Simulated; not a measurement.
Entries from a set of simulations; values are calculated unless marked as measured.

K2RbBrCl2, from a guessed structure to a relaxed one. It takes space group Immm (No. 71, orthorhombic). The conventional cell has a = 4.639 Å, b = 6.679 Å, c = 13.984 Å, α = 90.00°, β = 90.00°, γ = 90.00°. Nearest to Rb lie 2 Br at 3.34 Å and 4 Cl at 3.35 Å. Nearest to Br lie 2 Rb at 3.34 Å and 4 K at 3.36 Å. Nearest to K lie 4 Cl at 3.16 to 3.34 Å and 2 Br at 3.36 Å. Cl has 4 K at 3.16 to 3.34 Å and 2 Rb at 3.35 Å nearest. Farther neighbours and most contacts between anions are not listed. The calculation used DFT, PBE, plane-wave PAW, files of the set soft_1, scalar-relativistic, no spin, cell and ions relaxed at zero pressure; PAW set soft_1 (and 1 further level or step), with cutoff 420 eV, 7×7×7 k-mesh, Fermi-Dirac occupations, smearing width 0.05 eV, PAW set soft 1 in one of its runs. The space group, relaxed is Immm, the conventional cell is a = 4.639, b = 6.679, c = 13.984 Å; α = 90.0°, β = 90.0°, γ = 90.0° and the volume per atom is 36.11 Å³ (guess 37.51). It took 2 runs, 54 s in all on 4 threads of Intel Xeon Platinum 8223CL at 3.00GHz (Skylake/Cascade Lake), shared host (the runs of this entry). K2RbBrCl2 relaxes to Immm with a = 4.639, b = 6.679 and c = 13.984 Å. The guessed volume was 4 % too large.

[Hosts, paths, dates, database ids (printed as entryN), source tags and the programs' standing remarks are cut or masked in the printed files.]
